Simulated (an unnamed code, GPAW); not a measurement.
**1T-HfS2 bilayer, AB in an electric field**

Aim: the dipole that a field along the normal induces in 1T-HfS2 bilayer, AB.

Calculated with GPAW 26.7.0 and the unnamed code; unnamed-code plane waves; layer without images along its normal, relaxation of atoms and in-plane cell, with D3(BJ) dispersion, in the first sound run; inputs show where later runs differ.

### 1. The starting structure

The cell holds 6 atoms: 4 S and 2 Hf. Cell: a = 3.640 Å, b = 3.640 Å, c = 23.424 Å, α = 90.0°, β = 90.0°, γ = 120.0°. Regions: layer 1: 1T-HfS2, 3 atoms (2 S and 1 Hf); layer 2: 1T-HfS2, 3 atoms (2 S and 1 Hf). Vacuum lies along c.

### 2. Relaxation

Forces are removed first; all later runs use this geometry.

input.yaml reads:

```yaml
crystal:
  lattice:
    - [3.64, 0.0, 0.0]
    - [-1.82, 3.1523324698, 0.0]
    - [0.0, 0.0, 23.424318383]
  atoms:
    - { symbol: S, position: [0.6666666667, 0.3333333333, 0.298834736] }
    - { symbol: Hf, position: [0.0, 0.0, 0.3673993606] }
    - { symbol: S, position: [0.3333333333, 0.6666666667, 0.4359639851] }
    - { symbol: S, position: [0.0, 0.0, 0.5640360149] }
    - { symbol: Hf, position: [0.3333333333, 0.6666666667, 0.6326006394] }
    - { symbol: S, position: [0.6666666667, 0.3333333333, 0.701165264] }
  periodic: [true, true, false]
kpoints:
  mp_grid: { grid: [9, 9, 1] }
hamiltonian:
  xc: pbe
  dispersion: d3bj
scf:
  occupations: { method: fermi_dirac, width: 0.05 }
relax:
  f_tol: 0.01
  max_steps: 90
  cell: {}
```

Started as:

```
dft run input.yaml --threads 2 --pin off --max-ram 4096MiB --backend cpu --events-out ev --progress --plain --runs-dir out
```

Numbers of over 12 decimals in the logs are rounded to 6 here.

Output:

```text
Warning: crystal.periodic: the lattice vector that does not repeat stood 0.000° off the slab's normal, 23.424 Å along it as the deck builds it. The run solves the slab on a vector along the normal, 42.649 Å long, with every atom where it was (on the deck's vector they left 14.00 Å outside them, and the widest stretch free of ions among them is 3.00 Å). A fractional position that the run reports is one of the run's ce [...]
crystal.periodic: the lattice vector that does not repeat stood 0.000° off the slab's normal, 23.424 Å along it as the deck builds it. The run solves the slab on a vector along the normal, 42.649 Å long, with every atom where it was (on the deck's vector they left 14.00 Å outside them, and the widest stretch free of ions among them is 3.00 Å). A fractional position that the run reports is one of the run's cell, which [...]
Engine: dft, x86_64-unknown-linux-gnu
Pseudopotentials: kind: paw
Pseudopotential: S, paw, valence charge 6, recommended cutoff 420 eV (normal), S.paw
Pseudopotential: Hf, paw, valence charge 26, recommended cutoff 420 eV (normal), Hf.paw
Functional definition: PBE
  parameter kappa = 0.804
  parameter beta = 0.066725
  exchange = pbe_x(kappa = kappa, mu = beta*pi^2/3)
  correlation = pbe_c(beta = beta)
Crystal: 6 atoms, lattice volume = 489.371 Å³
Basis set: ecut = 420 eV, 9419 PW (Γ), exchange–correlation on 50×50×576 points (8 copies of the dense FFT grid, shifted against one another)
Bands: 46, of which v1, the nominal top of the filled ones, is band 38 counted from 1 (37 counted from 0)
Symmetry: 12 space group operations
Space group: P-3m1 (ITA 164), of the structure as read, at distance tolerance 7.9e-5 Å
k-points: 12 of 81
Non-local potential: S, projectors of the file, l = 0: 2, l = 1: 2, l = 2: 2
Non-local potential: Hf, projectors of the file, l = 0: 3, l = 1: 2, l = 2: 2, l = 3: 3
PAW form: soft (Blöchl's): semilocal exchange-correlation on the pseudo side does not see the compensation charge
PAW one-centre angular grid: S, 110 points (default); XC on 64 Gauss nodes
PAW one-centre angular grid: Hf, 590 points (default); XC on 64 Gauss nodes
Initial density: superposition of atomic densities (neutral atoms: chi_scale 0, normalization atom), corrected by the library's trained network
Initial wavefunctions: pseudopotential atomic-orbital guess
Functional: x = pbe(κ = 0.804, μ = 0.219515), c = pbe(β = 0.066725)
SCF iter   1: F=—  HF=-35061.402378 eV  |F-HF|=—  |Δ(HF+E_count)|=         —  Δρ=8.00e-4  dr2=4.11e-3  ethr=1.77e-3  ⟨swp⟩=10.3  Hψ=3066  notcnv=0  defer=1
preconditioner: auto → Resta (q_TF=auto, 2.000 Å⁻¹)  ε∞=2.3  [insulator: Δε(μ)=0.725 eV  Ē_g=11.510 eV  σ=0.050 eV  W_gap=1.00  n_scr=44 (ndim 8)  ℏωp=13.0 eV  f_vac=0.702  D(μ)=0.00/eV (n_scr^D=0)  ε∞_Penn≈2.3  vacuum switching on, ρ_ref=9.6e-3 e/Å³]
SCF iter   2: F=—  HF=-35061.404149 eV  |F-HF|=—  |Δ(HF+E_count)|=   1.77e-3  Δρ=4.71e-4  dr2=1.40e-3  ethr=5.41e-6  ⟨swp⟩=4.1  Hψ=1763  notcnv=0  defer=25
SCF iter   3: F=—  HF=-35061.404678 eV  |F-HF|=—  |Δ(HF+E_count)|=   5.30e-4  Δρ=2.79e-4  dr2=1.65e-3  ethr=1.84e-6  ⟨swp⟩=3.2  Hψ=886  notcnv=0  defer=25
SCF iter   4: F=—  HF=-35061.404782 eV  |F-HF|=—  |Δ(HF+E_count)|=   1.04e-4  Δρ=1.06e-4  dr2=1.01e-4  ethr=1.84e-6  ⟨swp⟩=2.5  Hψ=666  notcnv=0  defer=25
SCF iter   5: F=—  HF=-35061.404873 eV  |F-HF|=—  |Δ(HF+E_count)|=   9.13e-5  Δρ=4.22e-5  dr2=1.02e-5  ethr=1.33e-7  ⟨swp⟩=3.2  Hψ=1070  notcnv=0  defer=25
SCF iter   6: F=—  HF=-35061.405120 eV  |F-HF|=—  |Δ(HF+E_count)|=   2.46e-4  Δρ=1.40e-5  dr2=7.44e-7  ethr=1.35e-8  ⟨swp⟩=3.3  Hψ=1142  notcnv=0  defer=25
SCF iter   7: F=-35061.405121 eV  HF=-35061.405120 eV  |F-HF|=2.45e-7  |Δ(HF+E_count)|=   6.00e-7  Δρ=3.80e-6  dr2=5.98e-8  ethr=1.32e-10  ⟨swp⟩=5.2  Hψ=3332  notcnv=0
SCF 1 converged in 7 iterations: F = -35061.405121 eV  dr2 = 5.98e-8
  greatest PAW one-centre occupation: 0.999 electrons in one spin orbital (limit 2), on the Hf atom at site 4 (counted from 0), in its partial waves of l = 0
relax step   1: F+E_penalty+E_count = -35061.40512051 eV  Δ(F+E_penalty+E_count) = +0.000e0 eV  max|allowed force component| = 1.768e0 eV/Å  Δτ_max = 0.0000 Å  P = -8.195 N/m  Ω = 489.371 Å³  fix = [c, alpha, beta]  reactions: c -0.000 N/m  (7 SCF iters, dr2 threshold 1.00e-7 eV, accepted)
Crystal: 6 atoms, lattice volume = 482.979 Å³
Basis set: ecut = 420 eV, 9311 PW (Γ), exchange–correlation on 50×50×576 points (8 copies of the dense FFT grid, shifted against one another)
Initial density: handed on by an earlier stage of this run
Initial wavefunctions: those handed on with the density
iter 1 solved again at ethr=7.55e-4 eV; its pass at ethr=3.10e-3 eV (dr2=5.74e-1 eV) is discarded
SCF iter   1: F=—  HF=-35062.102822 eV  |F-HF|=—  |Δ(HF+E_count)|=         —  Δρ=6.10e-3  dr2=6.86e-1  ethr=7.55e-4  ⟨swp⟩=2.2  Hψ=3678  notcnv=0
eigensolver tolerance schedule calibrated: the retry pair's looser diagonalisation under-reported the residual by θ = 0.16 (0.27/decade); ethr = c·dr2/N_el runs at the constant in force after the calibration composes with the one it found (an armed cap, an earlier calibration), c = 1.4e-2
preconditioner: auto → Resta (q_TF=auto, 2.005 Å⁻¹)  ε∞=2.2  [insulator: Δε(μ)=1.126 eV  Ē_g=11.757 eV  σ=0.050 eV  W_gap=1.00  n_scr=26 (ndim 8)  ℏωp=13.1 eV  f_vac=0.712  D(μ)=0.00/eV (n_scr^D=0)  ε∞_Penn≈2.2  vacuum switching on, ρ_ref=1.0e-2 e/Å³]
SCF iter   2: F=—  HF=-35061.963639 eV  |F-HF|=—  |Δ(HF+E_count)|=   1.39e-1  Δρ=2.68e-3  dr2=6.31e-2  ethr=1.28e-4  ⟨swp⟩=5.6  Hψ=1801  notcnv=0
SCF iter   3: F=—  HF=-35061.947587 eV  |F-HF|=—  |Δ(HF+E_count)|=   1.61e-2  Δρ=1.14e-3  dr2=7.17e-3  ethr=1.17e-5  ⟨swp⟩=3.8  Hψ=1543  notcnv=0  defer=2
SCF iter   4: F=—  HF=-35061.946362 eV  |F-HF|=—  |Δ(HF+E_count)|=   1.22e-3  Δρ=4.25e-4  dr2=1.08e-3  ethr=1.33e-6  ⟨swp⟩=3.1  Hψ=1299  notcnv=0  defer=2
SCF iter   5: F=—  HF=-35061.946362 eV  |F-HF|=—  |Δ(HF+E_count)|=   7.33e-8  Δρ=1.61e-4  dr2=3.37e-4  ethr=2.01e-7  ⟨swp⟩=3.5  Hψ=1336  notcnv=0  defer=2
SCF iter   6: F=—  HF=-35061.946305 eV  |F-HF|=—  |Δ(HF+E_count)|=   5.72e-5  Δρ=8.50e-5  dr2=1.30e-4  ethr=6.28e-8  ⟨swp⟩=3.4  Hψ=1109  notcnv=0  defer=2
SCF iter   7: F=—  HF=-35061.946298 eV  |F-HF|=—  |Δ(HF+E_count)|=   6.74e-6  Δρ=3.46e-5  dr2=1.16e-5  ethr=2.42e-8  ⟨swp⟩=3.1  Hψ=1204  notcnv=0  defer=2
SCF iter   8: F=-35061.946300 eV  HF=-35061.946300 eV  |F-HF|=1.34e-8  |Δ(HF+E_count)|=   2.48e-6  Δρ=7.78e-6  dr2=4.54e-7  ethr=1.12e-10  ⟨swp⟩=5.0  Hψ=3325  notcnv=0
SCF 2 converged in 8 iterations: F = -35061.946300 eV  dr2 = 4.54e-7
[...]
SCF iter   2: F=—  HF=-35061.999269 eV  |F-HF|=—  |Δ(HF+E_count)|=   5.58e-3  Δρ=1.18e-3  dr2=1.54e-2  ethr=5.92e-5  ⟨swp⟩=3.7  Hψ=1059  notcnv=0
SCF iter   3: F=—  HF=-35061.997779 eV  |F-HF|=—  |Δ(HF+E_count)|=   1.49e-3  Δρ=8.76e-4  dr2=5.77e-3  ethr=2.02e-5  ⟨swp⟩=3.0  Hψ=1177  notcnv=0
SCF iter   4: F=—  HF=-35061.997589 eV  |F-HF|=—  |Δ(HF+E_count)|=   1.89e-4  Δρ=4.34e-4  dr2=1.34e-3  ethr=7.59e-6  ⟨swp⟩=2.3  Hψ=725  notcnv=0
SCF iter   5: F=—  HF=-35061.997449 eV  |F-HF|=—  |Δ(HF+E_count)|=   1.40e-4  Δρ=1.45e-4  dr2=9.10e-5  ethr=1.77e-6  ⟨swp⟩=3.6  Hψ=1107  notcnv=0
SCF iter   6: F=—  HF=-35061.997624 eV  |F-HF|=—  |Δ(HF+E_count)|=   1.75e-4  Δρ=3.38e-5  dr2=3.71e-6  ethr=1.20e-7  ⟨swp⟩=2.8  Hψ=1010  notcnv=0
SCF iter   7: F=-35061.997627 eV  HF=-35061.997627 eV  |F-HF|=8.54e-8  |Δ(HF+E_count)|=   2.66e-6  Δρ=1.15e-5  dr2=5.33e-7  ethr=7.89e-10  ⟨swp⟩=7.3  Hψ=2956  notcnv=0
SCF 3 converged in 7 iterations: F = -35061.997627 eV  dr2 = 5.33e-7
relax step   3: F+E_penalty+E_count = -35061.99762678 eV  Δ(F+E_penalty+E_count) = -5.133e-2 eV  max|allowed force component| = 1.149e-1 eV/Å  Δτ_max = 0.0817 Å  P = +0.130 N/m  Ω = 483.275 Å³  energy of the carried Pulay correction = +2.089e-4 eV  fix = [c, alpha, beta]  reactions: c +0.000 N/m  (7 SCF iters, dr2 threshold 6.00e-7 eV, accepted)
[...]
relax step   4: F+E_penalty+E_count = -35061.99489634 eV  Δ(F+E_penalty+E_count) = +2.730e-3 eV  max|allowed force component| = 9.978e-2 eV/Å  Δτ_max = 0.1949 Å  P = +0.212 N/m  Ω = 481.896 Å³  energy of the carried Pulay correction = +2.565e-4 eV  fix = [c, alpha, beta]  (9 SCF iters, dr2 threshold 6.00e-7 eV, rejected (line search))
[...]
relax step   5: F+E_penalty+E_count = -35062.00417542 eV  Δ(F+E_penalty+E_count) = -6.549e-3 eV  max|allowed force component| = 1.928e-2 eV/Å  Δτ_max = 0.0592 Å  P = -0.065 N/m  Ω = 482.777 Å³  energy of the carried Pulay correction = +2.261e-4 eV  fix = [c, alpha, beta]  reactions: c -0.000 N/m  (13 SCF iters, accepted)
[...]
relax step   6: F+E_penalty+E_count = -35062.00533322 eV  Δ(F+E_penalty+E_count) = -1.158e-3 eV  max|allowed force component| = 1.715e-2 eV/Å  Δτ_max = 0.0543 Å  P = -0.000 N/m  Ω = 482.570 Å³  energy of the carried Pulay correction = +2.332e-4 eV  fix = [c, alpha, beta]  reactions: c -0.000 N/m  (8 SCF iters, dr2 threshold 2.32e-8 eV, accepted)
[...]
relax step   7: F+E_penalty+E_count = -35062.00553043 eV  Δ(F+E_penalty+E_count) = -1.972e-4 eV  max|allowed force component| = 1.430e-3 eV/Å  Δτ_max = 0.0115 Å  P = +0.003 N/m  Ω = 482.661 Å³  energy of the carried Pulay correction = +2.301e-4 eV  fix = [c, alpha, beta]  reactions: c +0.000 N/m  (8 SCF iters, dr2 threshold 1.84e-8 eV, accepted)
Initial wavefunctions: pseudopotential atomic-orbital guess (no wavefunctions were taken with the density)
iter 1 solved again at ethr=1.67e-7 eV; its pass at ethr=3.10e-3 eV (dr2=1.27e-4 eV) is discarded
SCF iter   1: F=—  HF=-35062.005047 eV  |F-HF|=—  |Δ(HF+E_count)|=         —  Δρ=6.78e-6  dr2=4.14e-8  ethr=1.67e-7  ⟨swp⟩=6.2  Hψ=6063  notcnv=0
eigensolver tolerance schedule: the retry pair's looser diagonalisation over-reported the residual by 3064.36 of it (diagonalisation noise at 0.20 of the residual, at the tolerance the schedule requests for it); recorded, not acted on — ethr = c·dr2/N_el stays at c = 1.0e-1
preconditioner: auto → Resta (q_TF=auto, 2.005 Å⁻¹)  ε∞=2.2  [insulator: Δε(μ)=1.068 eV  Ē_g=11.711 eV  σ=0.050 eV  W_gap=1.00  n_scr=26 (ndim 8)  ℏωp=13.1 eV  f_vac=0.715  D(μ)=0.00/eV (n_scr^D=0)  ε∞_Penn≈2.2  vacuum switching on, ρ_ref=9.9e-3 e/Å³]
SCF iter   2: F=—  HF=-35062.005271 eV  |F-HF|=—  |Δ(HF+E_count)|=   2.24e-4  Δρ=4.29e-6  dr2=3.42e-8  ethr=5.45e-11  ⟨swp⟩=5.2  Hψ=2178  notcnv=0
SCF iter   3: F=—  HF=-35062.005271 eV  |F-HF|=—  |Δ(HF+E_count)|=  2.18e-11  Δρ=2.19e-6  dr2=6.05e-9  ethr=4.50e-11  ⟨swp⟩=2.2  Hψ=1004  notcnv=0
SCF iter   4: F=—  HF=-35062.005271 eV  |F-HF|=—  |Δ(HF+E_count)|=   6.77e-9  Δρ=8.57e-7  dr2=3.63e-9  ethr=7.96e-12  ⟨swp⟩=2.9  Hψ=1204  notcnv=0
SCF iter   5: F=—  HF=-35062.005271 eV  |F-HF|=—  |Δ(HF+E_count)|=  7.28e-12  Δρ=2.53e-7  dr2=2.10e-10  ethr=4.78e-12  ⟨swp⟩=3.0  Hψ=951  notcnv=0
SCF iter   6: F=—  HF=-35062.005271 eV  |F-HF|=—  |Δ(HF+E_count)|=  1.96e-10  Δρ=9.88e-8  dr2=1.11e-10  ethr=1.00e-12  ⟨swp⟩=2.9  Hψ=1070  notcnv=0
SCF iter   7: F=-35062.005271 eV  HF=-35062.005271 eV  |F-HF|=3.42e-10  |Δ(HF+E_count)|=  3.35e-10  Δρ=4.67e-8  dr2=8.85e-12  ethr=1.00e-12  ⟨swp⟩=8.3  Hψ=3921  notcnv=0
SCF 8 converged in 7 iterations: F = -35062.005271 eV  dr2 = 8.85e-12
relax step   8: F+E_penalty+E_count = -35062.00527127 eV  Δ(F+E_penalty+E_count) = +2.592e-4 eV  max|allowed force component| = 1.372e-3 eV/Å  Δτ_max = 0.0000 Å  P = +0.006 N/m  Ω = 482.661 Å³  fix = [c, alpha, beta]  reactions: c +0.000 N/m  stress off target by 5.90e-3 N/m on what of the cell is left free  SCF on the basis re-selected at this cell (its energy is not comparable with the rows above)  (7 SCF iters)
basis re-selected at this cell: Δ(F+E_penalty+E_count) = +2.592e-4 eV, ΔP = +0.003 N/m vs the last step (what re-selecting the basis moved, of the pressure what is left beyond the Pulay correction that the steps carried, after the strain that the cell walked since its last selection, with what the two solves' SCF thresholds leave and, on support functions, any second-order correction that the steps lacked; it is no m [...]
SCF converged after 7 iterations
Free energy (F): -35062.005271 eV
Harris-Foulkes:  -35062.005271 eV  (|F-HF|=3.42e-10)
Internal energy: -35062.005269 eV  (E = F + TS)
E sigma→0 (E₀):  -35062.005270 eV
Entropy (-TS):   -0.000003 eV (-0.000 meV/atom)
Fermi energy:    -5.802668 eV
--- Per-component energies (eV) ---
  E_band       = -1579.456454
  E_kinetic    = 1269.030573
  E_local      = -342904.467371  (includes V_loc(G=0)·N_el)
  E_nonlocal   = -2373.631354
  E_hartree    = 170240.561453
  E_xc         = -988.282966
  E_vxc        = -881.658910  (∫ρ·V_xc dr)
  E_paw        = -16254.909126  (= ΣΔE_a)
  E_vpaw       = 2830.148746  (= ΣTr[D̂ρ^β])
  E_aug_tail   = 0.000003  (compensation charges beyond the density's cutoff)
  E_ewald      = 155951.352273
  E_disp       = -1.658754  (pairwise vdW)
  E_smearing   = -0.000003  (= −TS)
  E_closure    = -0.000000  (closes the sum)
  Σ components = -35062.005271   (vs F -35062.005271, Δ=0.00e0)
--- Forces (eV/Å), atoms counted from 1 ---
  atom   1  S     -0.00000000     0.00000000    -0.00129197
  atom   2  Hf     0.00000000    -0.00000000    -0.00036247
  atom   3  S      0.00000000    -0.00000000    -0.00137193
  atom   4  S     -0.00000000     0.00000000     0.00137193
  atom   5  Hf    -0.00000000     0.00000000     0.00036247
  atom   6  S      0.00000000    -0.00000000     0.00129197
  max |Σ_I F_I| component: 8.96e-18 eV/Å
--- 2D stress c σ (N/m, compression-positive) ---
        0.005901      -0.000000      -0.000000
       -0.000000       0.005901      -0.000000
       -0.000000      -0.000000       0.000000
  P = ½ c Tr σ = 0.0059 N/m
--- Relaxed structure (7 steps of the walk, 6 accepted, 1 SCFs on fresh bases) ---
  F+E_penalty+E_count = -35062.00527127 eV   max|allowed force component| = 1.372e-3 eV/Å   (the final SCF, on the basis selected at the relaxed cell)
  cell:  # Å, volume = 482.6614 Å³
    - [3.614959, 0, 0]
    - [-1.807479, 3.130646, 0]
    - [0, 0, 42.648637]
  atoms:
    - { symbol: S, position: [0.666667, 0.333333, 0.171054] }
    - { symbol: Hf, position: [-2.9535223988268077e-18, 0, 0.205196] }
    - { symbol: S, position: [0.333333, 0.666667, 0.239257] }
    - { symbol: S, position: [-1.6625684202820222e-19, 0, 0.309983] }
    - { symbol: Hf, position: [0.333333, 0.666667, 0.344044] }
    - { symbol: S, position: [0.666667, 0.333333, 0.378185] }
```

The job ended after 87 s (2 threads of Intel Xeon 6975P-C (Granite Rapids), shared host; peak memory 0.94 GiB).

Relaxation path:

```csv
step,energy less that of the first step (eV),largest force component (eV/Å),volume (Å³)
1,0.0000,1.7684,489.37
2,-0.5412,0.5754,482.98
3,-0.5925,0.1149,483.27
4,-0.5898,0.0998,481.90
5,-0.5991,0.0193,482.78
6,-0.6002,0.0172,482.57
7,-0.6004,0.0014,482.66
8*,-0.6001,0.0014,482.66
```

Relaxation steps marked * repeat the geometry before them on a plane-wave basis chosen anew for their cell, so energy and pressure can jump there. Relaxation step 4 was tried and not accepted.

The run keeps the 12 symmetry operations that it works with, so distortions that break them were not tested.

```csv
cell as run,before,after,change
a (Å),3.640,3.615,-0.7 %
b (Å),3.640,3.615,-0.7 %
```

The atoms that moved most (Å, along periodic axes as changes of fractional coordinates times the final cell, across vacuum about the mean position):

```csv
atom,dx,dy,dz,length
S1,0.000,0.000,0.295,0.295
S6,0.000,0.000,-0.295,0.295
Hf5,0.000,0.000,-0.145,0.145
Hf2,0.000,0.000,0.145,0.145
S4,0.000,0.000,0.008,0.008
S3,0.000,0.000,-0.008,0.008
```

The relaxed structure:

```xyz
6
Lattice="3.6150 0.0000 0.0000 -1.8075 3.1306 0.0000 0.0000 0.0000 42.6486" Properties=species:S:1:pos:R:3
S     1.8075    1.0435    7.2952
Hf    0.0000    0.0000    8.7513
S     0.0000    2.0871   10.2040
S     0.0000    0.0000   13.2203
Hf    0.0000    2.0871   14.6730
S     1.8075    1.0435   16.1291
```

This step gave:

| Item | Value |
| --- | --- |
| free energy | -35062.0053 eV |
| gap by band count | 1.068 eV |
| symmetry operations | 12 |

The relaxation lowered the energy of the cell by 0.600 eV.

(Continued in part 2 of 2.)

[Logs are printed without paths, hosts, clocks, repeated set-up lines and the standing remarks that a program may print on its own settings, such as how far it seeks lower states.]

[Hosts, paths, dates, database ids (printed as entryN), source tags and the programs' standing remarks are cut or masked in the printed files.]
